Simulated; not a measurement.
# Simulated STM of Cr monolayer on Co(0001), started ferromagnetic, part 2 of 2

What would an STM show on Cr monolayer on Co(0001), started ferromagnetic at several biases?

Plane-wave DFT, PBE, built-in PAW (the session's first sound run).

So far, work function, upper face (eV): step 2 (relaxation) 5.26.

### 3. Images and spectra (continued)

Band density in the ca plane at fractional y = 0.000, with atoms of Co and Cr within 0.2 Å of it.

Values in Å⁻³, 7 rows by 16 columns, each cell a mean:
```
0.2 0.9 0.0 0.0 0.2 1.0 0.0 0.0 0.2 0.7 0.1 0.0 0.0 0.0 0.0 0.0
0.0 0.1 0.1 0.1 0.0 0.1 0.0 0.1 0.0 0.1 0.1 0.0 0.0 0.0 0.0 0.0
0.1 0.4 0.0 0.1 0.1 0.5 0.0 0.1 0.2 0.4 0.1 0.0 0.0 0.0 0.0 0.0
0.4 2.0 0.0 0.0 0.4 2.3 0.0 0.0 0.4 1.2 0.1 0.0 0.0 0.0 0.0 0.0
0.1 0.2 0.0 0.1 0.1 0.2 0.0 0.1 0.1 0.2 0.1 0.0 0.0 0.0 0.0 0.0
0.1 0.1 0.1 0.1 0.0 0.1 0.0 0.1 0.1 0.2 0.1 0.0 0.0 0.0 0.0 0.0
0.3 1.7 0.0 0.0 0.3 1.9 0.0 0.0 0.3 1.0 0.1 0.0 0.0 0.0 0.0 0.0
```
Columns run along c (16.0 Å, from fractional 0.30 to 0.94 of the cell), rows up along a (5.0 Å). Atoms in or near the plane, at fractional coordinates: Co at (0.34, 0.00), Co at (0.34, 0.50), Co at (0.50, 0.00), Co at (0.50, 0.50), Cr at (0.66, 0.00), Cr at (0.66, 0.50).

By hand: a state at energy E under a flat barrier decays with κ = 0.512 √(barrier in eV) Å⁻¹. For the window at +0.3 V the mean barrier is 5.29 − (+0.15) = 5.14 eV, so κ = 1.16 Å⁻¹ for states at the zone centre; the fit gives 1.21 Å⁻¹. It is larger, as for states with momentum along the surface, which decay faster.

Over the biases and setpoints the corrugation runs from 6.1e-4 to 0.065 Å.

### 4. Another functional: hamiltonian.xc = "lda"

This step: plane-wave DFT, LDA, built-in PAW; Tersoff-Hamann images, but for the change named below.

The geometry is kept and the functional is LDA; other changes against the main runs: but for the change named below files.

File input.yaml:

```yaml
crystal:
  lattice:
    - [5.02, 0.0, 0.0]
    - [1.255, 2.1737237635, 0.0]
    - [0.0, 0.0, 25.14244]
  atoms:
    - { symbol: Co, position: [0.0, 0.0, 0.3380737908], spin: 1.7 }
    - { symbol: Co, position: [0.5, 0.0, 0.3380737908], spin: 1.7 }
    - { symbol: Co, position: [0.33333333, 0.66666667, 0.4190368954], spin: 1.7 }
    - { symbol: Co, position: [0.83333333, 0.66666667, 0.4190368954], spin: 1.7 }
    - { symbol: Co, position: [-0.0004640746, 0.0007428473, 0.4986521984], spin: 1.7 }
    - { symbol: Co, position: [0.4995359254, 0.0007428473, 0.4986521984], spin: 1.7 }
    - { symbol: Co, position: [0.3331208563, 0.6671104639, 0.579656039], spin: 1.7 }
    - { symbol: Co, position: [0.8331208563, 0.6671104639, 0.579656039], spin: 1.7 }
    - { symbol: Cr, position: [-0.0001839994, 0.0004150836, 0.6566690069], spin: 3.0 }
    - { symbol: Cr, position: [0.4998160006, 0.0004150836, 0.6566690069], spin: 3.0 }
magnetization:
  spin_polarized: true
kpoints:
  mp_grid: { grid: [18, 30, 1] }
hamiltonian:
  xc: lda
scf:
  occupations: { method: fermi_dirac, width: 0.05 }
  convergence: { dr2_threshold: 1.0e-09 }
  n_extra_bands: 22
efield:
  axis: 3
  dipole_correction: true
  ramp_position: 0.97
  ramp_width: 0.06
output:
  band_densities: [{ e_range: [-1.0, 0] }, { e_range: [0, 1.0] }]
  write_potential: true
  write_density: true
  volumetric_format: npy
```

Launch:

```
$ dft run input.yaml --threads 4 --pin off --max-ram 12288MiB --backend cpu --events-out ev --progress --plain --runs-dir out
```

Wall time 25 min (4 threads of Arm Neoverse V1, shared host); peak memory 8.6 GiB; 1.6 h of CPU time.

This step gave:

```
energy at zero smearing        : -47142.9664 eV
total moment                   : 10.76 μB
work function, upper face      : 5.566 eV
work function, lower face      : 5.346 eV
dipole along the normal        : -0.01327 e·Å
decay constant at -1 V         : 1.253 Å⁻¹
decay constant at +1 V         : 1.257 Å⁻¹
step between the vacuum levels : 0.2201 eV
```

Tip height over the top atom over a1 and a2. Constant current at the density 1.152e-03 e/Å^3, sample bias -1 V.

Ten even steps from '0' (2.988 Å) to '9' (3.008 Å):
```
003588641003588641
113588853113588853
213588864213588864
323589985323589985
434589986434589986
655689998655689998
665688998665688998
766678998766678998
876678888876678888
777777888777777888
677776666677776666
667776655667776655
466776544466776544
356776532356776532
235676421235676421
125676521125676521
014676520014676520
013688631013688631
```
Columns: a1 from 0 to 0.944; rows upwards: a2 from 0 to 0.944.

Tip height over the top atom over a1 and a2. Constant current at the density 1.210e-03 e/Å^3, sample bias -1 V, tip polarisation 0.4 along the up spin.

Ten even steps from '_' (2.988 Å) to '@' (3.008 Å):
```
__..--++%%%%**==..__..--++%%%%**==..
....--++%%%%%%++--....--++%%%%%%++--
::..--++%%%%%%**==::..--++%%%%%%**==
--::--++%%%%%%##++--::--++%%%%%%##++
++--==++##@@@@%%**++--==++##@@@@%%**
**++++**##%%@@%%##**++++**##%%@@%%##
****++**##%%@@@@%%****++**##%%@@@@%%
##******##%%%%%%%%##******##%%%%%%%%
%%##****##%%%%%%%%%%##****##%%%%%%%%
####################################
**####%%##**********####%%##********
****##%%##****++++****##%%##****++++
==****%%##**++======****%%##**++====
--++**####**++------++**####**++----
::--++####**==::..::--++####**==::..
..::++**##**++::....::++**##**++::..
__..==**####++::____..==**####++::__
__..--**####**--..__..--**####**--..
```
Columns: a1 from 0 to 0.944; rows upwards: a2 from 0 to 0.944.

Tip height over the top atom over a1 and a2. Constant current at the density 5.104e-04 e/Å^3, sample bias +1 V.

Ten even steps from '0' (2.975 Å) to '9' (3.028 Å):
```
997422368997422368
997521257997521257
887521136887521136
777520025777520025
566420013566420013
466420002466420002
345421001345421001
344431001344431001
233332111233332111
333333222333333222
333333333333333333
443334455443334455
543334566543334566
764334677764334677
865334678865334678
976434679976434679
986433579986433579
997433479997433479
```
Columns: a1 from 0 to 0.944; rows upwards: a2 from 0 to 0.944.

Tip height over the top atom over a1 and a2. Constant current at the density 4.782e-04 e/Å^3, sample bias +1 V, tip polarisation 0.4 along the up spin.

Ten even steps from '0' (2.972 Å) to '9' (3.031 Å):
```
997422368997422368
997521257997521257
887521136887521136
777520025777520025
576420013576420013
455420002455420002
345421001345421001
344431001344431001
233332112233332112
333333222333333222
333333333333333333
443334455443334455
543334566543334566
754334677754334677
875334678875334678
975434689975434689
986433579986433579
997423479997423479
```
Columns: a1 from 0 to 0.944; rows upwards: a2 from 0 to 0.944.

Site moment by atom:

| atom | site moment (μB) |
| --- | --- |
| Co1 | 1.76 |
| Co2 | 1.76 |
| Co3 | 1.68 |
| Co4 | 1.68 |
| Co5 | 1.59 |
| Co6 | 1.59 |
| Co7 | 0.75 |
| Co8 | 0.75 |
| Cr9 | -0.21 |
| Cr10 | -0.21 |

The work function comes to 5.57 eV, +0.28 eV from the first level.

### 5. Another functional: hamiltonian.xc = "rpbe"

This step: plane-wave DFT, RPBE, built-in PAW; Tersoff-Hamann images, but for the change named below.

The geometry is kept and the functional is RPBE; other changes against the main runs: but for the change named below files.

Changes to input.yaml since step 4:

```diff
@@ -21,3 +21,3 @@
 hamiltonian:
-  xc: lda
+  xc: rpbe
 scf:
```

Wall time 20 min (4 threads); peak memory 8.6 GiB; 79 min of CPU time.

Numbers from this step:

- energy at zero smearing: -47808.9224 eV
- total moment: 11.16 μB
- work function, upper face: 5.145 eV
- work function, lower face: 4.813 eV
- dipole along the normal: -0.02001 e·Å
- decay constant at -1 V: 1.181 Å⁻¹
- decay constant at +1 V: 1.184 Å⁻¹
- step between the vacuum levels: 0.3318 eV

Tip height over the top atom over a1 and a2. Constant current at the density 1.162e-03 e/Å^3, sample bias -1 V.

Ten even steps from '0' (2.983 Å) to '9' (3.011 Å):
```
003578641003578641
112578752112578752
213579864213579864
323579975323579975
434579986434579986
644679997644679997
765679998765679998
766678998766678998
777778888777778888
777777777777777777
777777666777777666
667776655667776655
467776544467776544
346776432346776432
235776421235776421
124676421124676421
014677520014677520
013677631013677631
```
Columns: a1 from 0 to 0.944; rows upwards: a2 from 0 to 0.944.

Tip height over the top atom over a1 and a2. Constant current at the density 1.241e-03 e/Å^3, sample bias -1 V, tip polarisation 0.4 along the up spin.

Values in Å, 12 rows by 16 columns, each cell a mean:
```
2.985 2.987 2.994 3.002 3.006 3.004 2.998 2.990 2.985 2.987 2.994 3.002 3.006 3.004 2.998 2.990
2.988 2.988 2.994 3.001 3.006 3.007 3.002 2.994 2.988 2.988 2.994 3.001 3.006 3.007 3.002 2.994
2.994 2.992 2.995 3.002 3.007 3.009 3.006 3.000 2.994 2.992 2.995 3.002 3.007 3.009 3.006 3.000
2.999 2.996 2.997 3.002 3.007 3.010 3.009 3.004 2.999 2.996 2.997 3.002 3.007 3.010 3.009 3.004
3.003 3.001 3.001 3.003 3.006 3.009 3.009 3.007 3.003 3.001 3.001 3.003 3.006 3.009 3.009 3.007
3.005 3.003 3.003 3.004 3.006 3.007 3.008 3.006 3.005 3.003 3.003 3.004 3.006 3.007 3.008 3.006
3.004 3.005 3.004 3.005 3.005 3.004 3.004 3.004 3.004 3.005 3.004 3.005 3.005 3.004 3.004 3.004
3.001 3.003 3.005 3.005 3.003 3.001 3.000 2.999 3.001 3.003 3.005 3.005 3.003 3.001 3.000 2.999
2.995 3.000 3.003 3.004 3.003 2.999 2.995 2.994 2.995 3.000 3.003 3.004 3.003 2.999 2.995 2.994
2.991 2.996 3.001 3.004 3.003 2.998 2.993 2.989 2.991 2.996 3.001 3.004 3.003 2.998 2.993 2.989
2.986 2.991 2.998 3.003 3.004 2.999 2.992 2.986 2.986 2.991 2.998 3.003 3.004 2.999 2.992 2.986
2.984 2.988 2.996 3.002 3.005 3.001 2.994 2.986 2.984 2.988 2.996 3.002 3.005 3.001 2.994 2.986
```
Columns: a1 from 0 to 0.944; rows upwards: a2 from 0 to 0.944.

Tip height over the top atom over a1 and a2. Constant current at the density 5.274e-04 e/Å^3, sample bias +1 V.

Values in Å, 12 rows by 16 columns, each cell a mean:
```
3.021 3.018 3.008 2.996 2.989 2.992 3.002 3.014 3.021 3.018 3.008 2.996 2.989 2.992 3.002 3.014
3.017 3.017 3.008 2.996 2.987 2.986 2.995 3.007 3.017 3.017 3.008 2.996 2.987 2.986 2.995 3.007
3.009 3.012 3.007 2.996 2.985 2.981 2.986 2.998 3.009 3.012 3.007 2.996 2.985 2.981 2.986 2.998
3.002 3.007 3.005 2.996 2.985 2.979 2.982 2.991 3.002 3.007 3.005 2.996 2.985 2.979 2.982 2.991
2.996 3.001 3.001 2.996 2.988 2.982 2.981 2.986 2.996 3.001 3.001 2.996 2.988 2.982 2.981 2.986
2.993 2.997 2.998 2.996 2.991 2.986 2.984 2.986 2.993 2.997 2.998 2.996 2.991 2.986 2.984 2.986
2.994 2.996 2.997 2.996 2.995 2.993 2.992 2.992 2.994 2.996 2.997 2.996 2.995 2.993 2.992 2.992
2.999 2.997 2.996 2.996 2.997 2.998 2.999 2.999 2.999 2.997 2.996 2.996 2.997 2.998 2.999 2.999
3.007 3.002 2.998 2.997 2.999 3.003 3.008 3.009 3.007 3.002 2.998 2.997 2.999 3.003 3.008 3.009
3.014 3.007 3.000 2.997 2.999 3.005 3.012 3.015 3.014 3.007 3.000 2.997 2.999 3.005 3.012 3.015
3.020 3.013 3.004 2.997 2.996 3.003 3.013 3.020 3.020 3.013 3.004 2.997 2.996 3.003 3.013 3.020
3.022 3.017 3.007 2.997 2.994 2.999 3.010 3.019 3.022 3.017 3.007 2.997 2.994 2.999 3.010 3.019
```
Columns: a1 from 0 to 0.944; rows upwards: a2 from 0 to 0.944.

Tip height over the top atom over a1 and a2. Constant current at the density 4.891e-04 e/Å^3, sample bias +1 V, tip polarisation 0.4 along the up spin.

Values in Å, 12 rows by 16 columns, each cell a mean:
```
3.024 3.021 3.009 2.996 2.988 2.991 3.002 3.016 3.024 3.021 3.009 2.996 2.988 2.991 3.002 3.016
3.019 3.019 3.009 2.996 2.985 2.984 2.994 3.009 3.019 3.019 3.009 2.996 2.985 2.984 2.994 3.009
3.010 3.014 3.008 2.995 2.983 2.978 2.984 2.998 3.010 3.014 3.008 2.995 2.983 2.978 2.984 2.998
3.003 3.008 3.005 2.995 2.984 2.977 2.979 2.990 3.003 3.008 3.005 2.995 2.984 2.977 2.979 2.990
2.995 3.001 3.001 2.995 2.986 2.980 2.979 2.985 2.995 3.001 3.001 2.995 2.986 2.980 2.979 2.985
2.991 2.997 2.998 2.995 2.990 2.984 2.982 2.985 2.991 2.997 2.998 2.995 2.990 2.984 2.982 2.985
2.993 2.995 2.996 2.996 2.994 2.992 2.991 2.991 2.993 2.995 2.996 2.996 2.994 2.992 2.991 2.991
2.998 2.997 2.995 2.995 2.997 2.998 2.999 2.999 2.998 2.997 2.995 2.995 2.997 2.998 2.999 2.999
3.008 3.003 2.998 2.996 2.998 3.003 3.008 3.010 3.008 3.003 2.998 2.996 2.998 3.003 3.008 3.010
3.015 3.008 3.000 2.996 2.998 3.005 3.013 3.017 3.015 3.008 3.000 2.996 2.998 3.005 3.013 3.017
3.022 3.015 3.004 2.996 2.996 3.003 3.014 3.022 3.022 3.015 3.004 2.996 2.996 3.003 3.014 3.022
3.025 3.019 3.007 2.996 2.993 2.999 3.010 3.021 3.025 3.019 3.007 2.996 2.993 2.999 3.010 3.021
```
Columns: a1 from 0 to 0.944; rows upwards: a2 from 0 to 0.944.

Site moment by atom:

| atom | site moment (μB) |
| --- | --- |
| Co1 | 1.83 |
| Co2 | 1.83 |
| Co3 | 1.75 |
| Co4 | 1.75 |
| Co5 | 1.68 |
| Co6 | 1.68 |
| Co7 | 0.94 |
| Co8 | 0.94 |
| Cr9 | -0.31 |
| Cr10 | -0.31 |

The work function comes to 5.14 eV, -0.14 eV from the first level.

### 6. The same run with other settings

This step: plane-wave DFT, PBE, built-in PAW; Tersoff-Hamann images.

A run with a changed input: it repeats the earlier run that gave the images with kpoints.mp_grid.grid from [18, 30, 1] to [4, 7, 1]; its output block differs too.

Changes to input.yaml since step 5:

```diff
@@ -19,5 +19,5 @@
 kpoints:
-  mp_grid: { grid: [18, 30, 1] }
+  mp_grid: { grid: [4, 7, 1] }
 hamiltonian:
-  xc: rpbe
+  xc: pbe
 scf:
```

Run time: 67 s. Hardware: 4 threads; peak memory 1.5 GiB.

| quantity | this run | earlier run | difference |
| --- | --- | --- | --- |
| work function, upper face (eV) | 5.244 | 5.288 | -0.044 |
| work function, lower face (eV) | 4.978 | 4.983 | -0.0060 |
| dipole along the normal (e·Å) | -0.01606 | -0.01835 | 0.0023 |
| total moment (μB) | 11.49 | 11.07 | 0.42 |
| decay constant at -1 V (Å⁻¹) | 1.223 | 1.212 | 0.010 |
| corrugation at -1 V, setpoint from 3 Å (Å) | 0.02544 | 0.02418 | 0.0013 |
| corrugation at -1 V, setpoint from 3 Å, polarised tip (Å) | 0.02369 | 0.02345 | 2.4e-4 |
| decay constant at +1 V (Å⁻¹) | 1.184 | 1.217 | -0.033 |
| corrugation at +1 V, setpoint from 3 Å (Å) | 0.04349 | 0.04870 | -0.0052 |

What moves beyond 0.01 in its unit (for the dipole 0.5 % and 5e-5 e·Å, for corrugations under 0.1 Å a tenth of their size): dipole along the normal (+0.00228 e·Å), total moment (+0.424 μB), work function, upper face (-0.0438 eV), decay constant at +1 V (-0.0328 Å⁻¹) and corrugation at +1 V, setpoint from 3 Å (-0.00521 Å), among others.

The change shows in the results, which are not taken further.

### 7. The same run with other settings

An input spoilt on purpose, to show how the run answers: it repeats the earlier run that gave the images with kpoints.mp_grid.grid from [18, 30, 1] to [0, 30, 1], and scf.max_iter set to 60; its output block differs too.

Changes to input.yaml since step 6:

```diff
@@ -19,3 +19,3 @@
 kpoints:
-  mp_grid: { grid: [4, 7, 1] }
+  mp_grid: { grid: [0, 30, 1] }
 hamiltonian:
@@ -26,2 +26,3 @@
   n_extra_bands: 22
+  max_iter: 60
 efield:
```

It took 0.06 s on 4 threads; peak memory 0.074 GiB.

The program refused the input before any cycle.

The program's message: “Error: invalid value for `kpoints.mp_grid.grid`: each dimension must be in 1..=255”

The fault put into the input: a zero in the mesh.

### 8. Summary of results

* work function: 5.29 eV
* filled states, sample bias -0.3 V, setpoint the mean density at 3 Å: corrugation 0.0041 Å, too flat to name a site
* filled states, sample bias -0.3 V, setpoint the mean density at 4.5 Å: corrugation 6.1e-4 Å, too flat to name a site
* filled states, sample bias -1 V, setpoint the mean density at 3 Å: corrugation 0.024 Å, highest over Co
* filled states, sample bias -1 V, setpoint the mean density at 4.5 Å: corrugation 0.0027 Å, too flat to name a site
* filled states, sample bias -2 V, setpoint the mean density at 3 Å: corrugation 0.030 Å, highest over Co
* filled states, sample bias -2 V, setpoint the mean density at 4.5 Å: corrugation 0.0033 Å, too flat to name a site
* empty states, sample bias +0.3 V, setpoint the mean density at 3 Å: corrugation 0.018 Å, highest over Cr
* empty states, sample bias +0.3 V, setpoint the mean density at 4.5 Å: corrugation 0.0018 Å, too flat to name a site
* empty states, sample bias +1 V, setpoint the mean density at 3 Å: corrugation 0.049 Å, highest over Cr
* empty states, sample bias +1 V, setpoint the mean density at 4.5 Å: corrugation 0.0071 Å, too flat to name a site
* empty states, sample bias +2 V, setpoint the mean density at 3 Å: corrugation 0.065 Å, highest over Cr
* empty states, sample bias +2 V, setpoint the mean density at 4.5 Å: corrugation 0.0096 Å, too flat to name a site

**Reading.** The bright spots lie over Co in the filled states and over Cr in the empty states, with corrugations from 6.1e-4 to 0.065 Å. Between 3 and 5 Å the density falls as exp(−2κz) with κ from 1.16 to 1.23 Å⁻¹, so the current drops by a factor of 10 to 12 per ångström. The Tersoff-Hamann model takes an s-wave tip and leaves out forces between tip and sample. The in-plane cell was held at the value typed in, not relaxed. The magnetic order is the one reached from the typed start; other orders were not compared.

[Logs are printed without paths, hosts, clocks, repeated set-up lines and the standing remarks that a program may print on its own settings, such as how far it seeks lower states.]

[Hosts, paths, dates, database ids (printed as entryN), source tags and the programs' standing remarks are cut or masked in the printed files.]
